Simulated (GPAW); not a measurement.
# STM contrast on 1T-BiSBr monolayer

Wanted: filled- and empty-state images of 1T-BiSBr monolayer, with its work function.

Main program and level: GPAW 26.7.0; GPAW, PAW setups; layer in a repeated cell with vacuum, relaxation of atoms and in-plane cell, in the first sound run; inputs show where later runs differ.

## Step 1: The starting structure

The cell holds 3 atoms: 1 Br, 1 Bi and 1 S. Its edges and angles: a = 4.156 Å, b = 4.156 Å, c = 16.900 Å, α = 90.0°, β = 90.0°, γ = 120.0°. Vacuum lies along c.

As a file:

```cif
data_structure
_symmetry_space_group_name_H-M 'P 1'
_symmetry_Int_Tables_number 1
_cell_length_a 4.1562
_cell_length_b 4.1562
_cell_length_c 16.9001
_cell_angle_alpha 90.000
_cell_angle_beta 90.000
_cell_angle_gamma 120.000
_cell_volume 252.83
loop_
_atom_site_label
_atom_site_type_symbol
_atom_site_fract_x
_atom_site_fract_y
_atom_site_fract_z
_atom_site_occupancy
Br1 Br 0.66667 0.33333 0.41420 1
Bi2 Bi 0.00000 0.00000 0.51149 1
S3 S 0.33333 0.66667 0.58580 1
```

## Step 2: Relaxation

Forces are removed first; all later runs use this geometry.

The input, run.py:

```python
import json
import numpy as np
from ase import Atoms
from ase.filters import FrechetCellFilter
from ase.optimize import BFGS
from gpaw import GPAW, PW

slab = Atoms(
    ['Br', 'Bi', 'S'],
    positions=[
        [2.07813, 1.19981, 7.00000],
        [0.00000, 0.00000, 8.64422],
        [-0.00000, 2.39961, 9.90007]],
    cell=[[4.15625, 0.0, 0.0], [-2.07812, 3.59942, 0.0], [0.0, 0.0, 16.9001]],
    pbc=[True, True, True])

slab.calc = GPAW(mode=PW(600), xc='PBE', kpts={'size': (9, 9, 1), 'gamma': True},
                 occupations={'name': 'fermi-dirac', 'width': 0.05}, nbands='160%',
                 convergence={'density': 1e-05}, maxiter=200,
                 symmetry={'tolerance': 1e-3}, txt='slab.txt')
result = {}
# The in-plane cell is free; stress needs a cell that repeats along all three vectors
path = []
opt = BFGS(FrechetCellFilter(slab, mask=[1, 1, 0, 0, 0, 1]), maxstep=0.2)
opt.attach(lambda: path.append((slab.get_potential_energy(), slab.positions.tolist(), slab.get_forces().tolist())))
result['relaxed'] = bool(opt.run(fmax=0.02, steps=45))
result['path'] = path
result['cell'] = slab.cell.tolist()
print('in-plane lattice', slab.cell.cellpar().round(4)[[0, 1, 5]])
energy = slab.get_potential_energy()
fermi = slab.calc.get_fermi_level()
v = slab.calc.get_electrostatic_potential().mean((0, 1)) - fermi
n = slab.calc.get_pseudo_density().mean((0, 1))
L = slab.cell[2, 2]
z = np.arange(len(v)) * L / len(v)
low, high = slab.positions[:, 2].min(), slab.positions[:, 2].max()
below, above = np.interp([low - 4.8, high + 4.8], z, v)
slopes = [np.interp(x, z, np.gradient(v, z)) for x in (low - 4.8, high + 4.8)]
eps = np.array([[slab.calc.get_eigenvalues(k, s) for k in range(len(slab.calc.get_ibz_k_points()))]
                for s in range(slab.calc.get_number_of_spins())]) - fermi
top, bottom = eps[eps < 0].max(), eps[eps > 0].min()
dipole = slab.get_dipole_moment()[2]
print(f'energy {energy:.4f} eV, Fermi level {fermi:.4f} eV, dipole {dipole:.5f} e A')
print(f'potential 4.8 A off the faces, from the Fermi level: lower {below:.4f} eV, upper {above:.4f} eV')
print(f'slope of the potential there: lower {slopes[0]:.5f}, upper {slopes[1]:.5f} eV/A')
print(f'nearest levels on the mesh: {top:.4f} and {bottom:.4f} eV')
print('magnetic moment', round(slab.get_magnetic_moment(), 3))
result.update(energy=energy, fermi=fermi, dipole=dipole, below=below, above=above, slopes=slopes, edges=[top, bottom],
              z=z.tolist(), v=v.tolist(), n=n.tolist(), positions=slab.positions.tolist(),
              forces=slab.get_forces(apply_constraint=False).tolist(), moments=slab.get_magnetic_moments().tolist())
json.dump(result, open('result.json', 'w'))
```

The run is started by

```bash
> OMP_NUM_THREADS=1 OPENBLAS_NUM_THREADS=1 python run.py
```

The program printed:

```text
Step          Energy          fmax
BFGS:    0      -11.757880        1.490516
BFGS:    1      -11.817673        1.253654
BFGS:    2      -11.952997        0.334718
BFGS:    3      -11.960098        0.257096
BFGS:    4      -11.966557        0.318066
BFGS:    5      -11.978697        0.356018
BFGS:    6      -11.994618        0.308477
BFGS:    7      -12.006927        0.171450
BFGS:    8      -12.011578        0.051077
BFGS:    9      -12.011955        0.009690
in-plane lattice [  4.1036   4.1036 119.9999]
energy -12.0120 eV, Fermi level -2.1485 eV, dipole 0.00257 e A
potential 4.8 A off the faces, from the Fermi level: lower 5.6947 eV, upper 5.6873 eV
slope of the potential there: lower 0.00185, upper 0.00191 eV/A
nearest levels on the mesh: -0.9323 and 0.8244 eV
magnetic moment 0.0
```

It took 8 min on 1 thread of Arm Neoverse V1, shared host; peak memory 0.38 GiB.

This step gave:

* dipole along the normal: 0.002574 e·Å
* levels nearest the Fermi level on the mesh: -0.9323, 0.8244 eV from the Fermi level

Table of electrostatic potential energy of an electron (without an applied field's), less the Fermi level, planar mean by z:

```tsv
z (Å)	electrostatic potential energy of an electron (without an applied field's), less the Fermi level, planar mean (eV)
0.0	5.69
0.5	5.69
1.0	5.69
1.5	5.69
2.0	5.69
2.5	5.70
3.0	5.70
3.5	5.70
4.0	5.69
4.5	5.67
5.0	5.55
5.5	4.97
6.0	2.16
6.5	-6.48
7.0	-6.95
7.5	-0.625
8.0	-3.54
8.5	-13.5
9.0	-12.1
9.5	-5.42
10.0	-10.1
10.5	-2.76
11.0	3.68
11.5	5.25
12.0	5.59
12.5	5.66
13.0	5.68
13.5	5.68
14.0	5.69
14.5	5.69
15.0	5.69
15.5	5.69
16.0	5.69
16.5	5.69
```

Table of pseudo valence density, planar mean by z:

z (Å), pseudo valence density, planar mean (e/Å³) and a bar:
```
        3      0.000 
        4      0.000 
        5      0.009 
        6      0.170 #######
        7      0.291 ############
        8      0.263 ###########
        9      0.711 ##############################
       10      0.282 ############
       11      0.101 ####
       12      0.005 
       13      0.000 
       14      0.000
```

The relaxation lowered the energy of the cell by 0.254 eV (energies extrapolated to zero smearing; the optimiser's log prints free energies). The largest force left on a free atom is 0.0097 eV/Å.

## Step 3: Plane waves, PBE

With the geometry fixed, the planar mean of the potential gives the vacuum level on each side.

This step: GPAW, PAW setups; slab in vacuum (GPAW 26.7.0).

The cell differs from the one that the last finished run ended in (c 16.900 → 17.356 Å).

The input, run.py:

```python
import json
import numpy as np
from ase import Atoms
from ase.dft.stm import STM
from gpaw import GPAW, PW

slab = Atoms(
    ['Br', 'Bi', 'S'],
    positions=[
        [2.05180, 1.18461, 7.00000],
        [0.00000, 0.00000, 8.95797],
        [0.00000, 2.36920, 10.35569]],
    cell=[[4.10358, 0.0, 0.0], [-2.05179, 3.55381, 0.0], [0.0, 0.0, 17.3557]],
    pbc=[True, True, False])

slab.calc = GPAW(mode=PW(400), xc='PBE', kpts={'size': (9, 9, 1), 'gamma': True},
                 occupations={'name': 'fermi-dirac', 'width': 0.05}, nbands='160%',
                 convergence={'density': 1e-05}, maxiter=200,
                 poissonsolver={'dipolelayer': 'xy'},
                 symmetry={'tolerance': 1e-3}, txt='slab.txt')
result = {}
energy = slab.get_potential_energy()
fermi = slab.calc.get_fermi_level()
v = slab.calc.get_electrostatic_potential().mean((0, 1)) - fermi
n = slab.calc.get_pseudo_density().mean((0, 1))
L = slab.cell[2, 2]
z = np.arange(len(v)) * L / len(v)
low, high = slab.positions[:, 2].min(), slab.positions[:, 2].max()
below, above = np.interp([low - 4.8, high + 4.8], z, v)
slopes = [np.interp(x, z, np.gradient(v, z)) for x in (low - 4.8, high + 4.8)]
eps = np.array([[slab.calc.get_eigenvalues(k, s) for k in range(len(slab.calc.get_ibz_k_points()))]
                for s in range(slab.calc.get_number_of_spins())]) - fermi
top, bottom = eps[eps < 0].max(), eps[eps > 0].min()
dipole = slab.get_dipole_moment()[2]
print(f'energy {energy:.4f} eV, Fermi level {fermi:.4f} eV, dipole {dipole:.5f} e A')
print(f'potential 4.8 A off the faces, from the Fermi level: lower {below:.4f} eV, upper {above:.4f} eV')
print(f'slope of the potential there: lower {slopes[0]:.5f}, upper {slopes[1]:.5f} eV/A')
print(f'nearest levels on the mesh: {top:.4f} and {bottom:.4f} eV')
print('magnetic moment', round(slab.get_magnetic_moment(), 3))
result.update(energy=energy, fermi=fermi, dipole=dipole, below=below, above=above, slopes=slopes, edges=[top, bottom],
              z=z.tolist(), v=v.tolist(), n=n.tolist(), positions=slab.positions.tolist(),
              forces=slab.get_forces(apply_constraint=False).tolist(), moments=slab.get_magnetic_moments().tolist())

# Images need the states of the whole zone, up to time reversal
slab.calc = slab.calc.fixed_density(symmetry={'point_group': False}, txt='states.txt', nbands='220%',
                                    convergence={'bands': 'CBM+0.8'})
stm = STM(slab)
result['stm'] = []
for bias in [-0.5, 0.5]:
    height = high + 4.0
    current = stm.get_averaged_current(bias, height)
    x, y, h = stm.scan(bias, current)
    i, f = divmod(height / L * stm.ldos.shape[2], 1)
    I = abs((1 - f) * stm.ldos[:, :, int(i)] + f * stm.ldos[:, :, int(i) + 1])
    print(f'bias {bias} V: mean current at 4.0 A {current:.4e}, corrugation {np.ptp(h):.4f} A')
    result['stm'].append(dict(bias=bias, current=current, h=(h - high).tolist(), I=I.tolist()))
json.dump(result, open('result.json', 'w'))
```

The program printed:

```text
energy -11.9551 eV, Fermi level -2.2433 eV, dipole 0.00160 e A
potential 4.8 A off the faces, from the Fermi level: lower 5.7038 eV, upper 5.6828 eV
slope of the potential there: lower -0.00006, upper 0.00002 eV/A
nearest levels on the mesh: -0.9316 and 0.8272 eV
magnetic moment 0.0
bias -0.5 V: mean current at 4.0 A 0.0000e+00, corrugation 0.0000 A
bias 0.5 V: mean current at 4.0 A 0.0000e+00, corrugation 0.0000 A
```

Run time: 84 s. Hardware: 1 thread; peak memory 0.38 GiB.

Numbers from this step:

* dipole along the normal: 0.001596 e·Å
* levels nearest the Fermi level on the mesh: -0.9316, 0.8272 eV from the Fermi level
* upper work function: 5.683 eV
* lower work function: 5.704 eV
* upper ionisation energy: 6.614 eV

Table of electrostatic potential energy of an electron (without an applied field's), less the Fermi level, planar mean by z:

```tsv
z (Å)	electrostatic potential energy of an electron (without an applied field's), less the Fermi level, planar mean (eV)
0	5.69
1	5.70
2	5.70
3	5.70
4	5.70
5	5.64
6	4.12
7	-9.11
8	-0.884
9	-15.3
10	-6.87
11	1.35
12	5.48
13	5.67
14	5.68
15	5.68
16	5.68
17	5.68
```

The pseudo valence density, planar mean by z:

z (Å), pseudo valence density, planar mean (e/Å³) and a bar:
```
        3       0.00 
        4       0.00 
        5       0.00 
        6       0.09 ###
        7       0.27 ########
        8       0.22 ######
        9       1.01 ##############################
       10       0.34 ##########
       11       0.18 #####
       12       0.01 
       13       0.00 
       14       0.00
```

The layer is gapped, so the Fermi level lies somewhere inside the gap, set by smearing and numerics, and these work functions are no property of the material; the band edges below the vacuum level are. The potential is flat to 5.6e-5 eV/Å where it is read, so the vacuum is wide enough. At -0.5 and 0.5 V the search found no usable constant-current contour near the set height, since the window lies inside the gap and carries no current, so the printed corrugation is no image; it is left out.

## Step 4: A changed run

One more run, with changed settings.

run.py, as its differences from that of step 3:

```diff
@@ -3,3 +3,2 @@
 from ase import Atoms
-from ase.dft.stm import STM
 from gpaw import GPAW, PW
@@ -16,4 +15,4 @@
 slab.calc = GPAW(mode=PW(400), xc='PBE', kpts={'size': (9, 9, 1), 'gamma': True},
-                 occupations={'name': 'fermi-dirac', 'width': 0.05}, nbands='160%',
-                 convergence={'density': 1e-05}, maxiter=200,
+                 occupations={'name': 'fermi-dirac', 'width': 2.0}, nbands='160%',
+                 convergence={'density': 1e-05}, maxiter=75,
                  poissonsolver={'dipolelayer': 'xy'},
@@ -42,16 +41,2 @@
               forces=slab.get_forces(apply_constraint=False).tolist(), moments=slab.get_magnetic_moments().tolist())
-
-# Images need the states of the whole zone, up to time reversal
-slab.calc = slab.calc.fixed_density(symmetry={'point_group': False}, txt='states.txt', nbands='220%',
-                                    convergence={'bands': 'CBM+0.8'})
-stm = STM(slab)
-result['stm'] = []
-for bias in [-0.5, 0.5]:
-    height = high + 4.0
-    current = stm.get_averaged_current(bias, height)
-    x, y, h = stm.scan(bias, current)
-    i, f = divmod(height / L * stm.ldos.shape[2], 1)
-    I = abs((1 - f) * stm.ldos[:, :, int(i)] + f * stm.ldos[:, :, int(i) + 1])
-    print(f'bias {bias} V: mean current at 4.0 A {current:.4e}, corrugation {np.ptp(h):.4f} A')
-    result['stm'].append(dict(bias=bias, current=current, h=(h - high).tolist(), I=I.tolist()))
 json.dump(result, open('result.json', 'w'))
```

The program printed:

```text
energy -10.7895 eV, Fermi level -2.9134 eV, dipole -0.00790 e A
potential 4.8 A off the faces, from the Fermi level: lower 7.2423 eV, upper 7.3496 eV
slope of the potential there: lower -0.21358, upper 0.19862 eV/A
nearest levels on the mesh: -1.6290 and 0.4991 eV
magnetic moment 0.0
```

Elapsed: 39 s, on 1 thread; peak memory 0.21 GiB.

The run finished. A setting was moved off its sound value on purpose, so it serves as a test and not as the result.

The fault put into the input: a smearing of electronvolts (width = 2.0).

The two runs compared:

```tsv
quantity	this run	sound run	difference
dipole along the normal (e·Å)	-0.0079011	0.0015959	-0.00950
```

## Step 5: What came out

```yaml
work_function_upper_and_lower_face_fermi_level_placed_in_the_gap_by_the_smearing: 5.683 and 5.704 eV
ionisation_energy_from_the_upper_face_highest_filled_level_on_the_mesh: 6.61 eV
electron_affinity_from_the_upper_face_lowest_empty_kohn_sham_level_on_the_mesh: 4.86 eV
dipole_along_the_normal: 0.00160 e Å
```

**Reading.** With plane waves and PBE the ionisation energy from the upper face is 6.61 eV and the Kohn-Sham electron affinity 4.86 eV. The levels nearest the Fermi level on the mesh lie 1.76 eV apart, so the slab is gapped there: the smearing puts the Fermi level inside the gap, and from either face the ionisation energy is the work function plus 0.93 eV. Both are Kohn-Sham levels on the mesh, and semilocal gaps are too small, so the affinity tends to come out too large and the ionisation energy too small. With elements this heavy, spin-orbit coupling can move band edges by tenths of an eV. The small printed dipole stands for a step of -20 meV from the lower to the upper face, and the probes find -21 meV; values this small are near the numerical noise of both. The layer's cell and atoms come from the relaxation; spin-orbit coupling and temperature are left out.

[Logs are printed without paths, hosts, clocks, repeated set-up lines and the standing remarks that a program may print on its own settings, such as how far it seeks lower states.]

[Hosts, paths, dates, database ids (printed as entryN), source tags and the programs' standing remarks are cut or masked in the printed files.]
